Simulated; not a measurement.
Records of electronic-structure calculations.

```json
{"subject": "The 1T-CdI2 monolayer between two gates", "lattice_ang": [[4.2439, -0.0, 0.0], [-2.122, 3.6753, 0.0], [0.0, 0.0, 35.8741]], "atoms": [["I", 0.6667, 0.3333, 0.4516], ["Cd", 0.0, 0.0, 0.5], ["I", 0.3333, 0.6667, 0.5484]], "method": "plane-wave DFT, PBE-D3(BJ), built-in PAW (and 1 further level or step)", "program": "unnamed code", "settings_of_one_run": "cutoff 420 eV, 42×42×1 k-mesh, Fermi-Dirac occupations, smearing width 0.02585 eV, 1 layers, stack 1T-CdI2 monolayer, gates two, alike, added electrons 0, PAW set soft 2, distance from the layer to a gate 5 Å", "cost": "10 runs, 15 min in all on 4 threads of Arm Neoverse V2, shared host (the runs of this entry)", "notes": "The program’s warnings: xc potential rough in thin density. Spin-orbit coupling is left out, which matters for the bands of elements this heavy.", "results": {"gap_with_uncharged_gates": "2.45 eV", "gate_voltage_at_10x1e13_holes_per_cm2": "-4.84 V", "fermi_level_shift_at_10x1e13_holes_per_cm2": "-1.35 eV", "gate_voltage_at_10x1e13_electrons_per_cm2": "+4.75 V", "fermi_level_shift_at_10x1e13_electrons_per_cm2": "+1.38 eV", "total_capacitance_near_6p5x1e13_holes_per_cm2": "4.39 µF/cm²", "mean_quantum_capacitance_near_6p5x1e13_holes_per_cm2": "112 µF/cm²"}}
```

[Logs are printed without paths, hosts, clocks, repeated set-up lines and the standing remarks that a program may print on its own settings, such as how far it seeks lower states.]

[Hosts, paths, dates, database ids (printed as entryN), source tags and the programs' standing remarks are cut or masked in the printed files.]

[Maps of the electrostatic potential energy from the program leave out the sawtooth potential of an applied field or a dipole correction, so their vacuum need not be flat; planar profiles and work functions include it.]
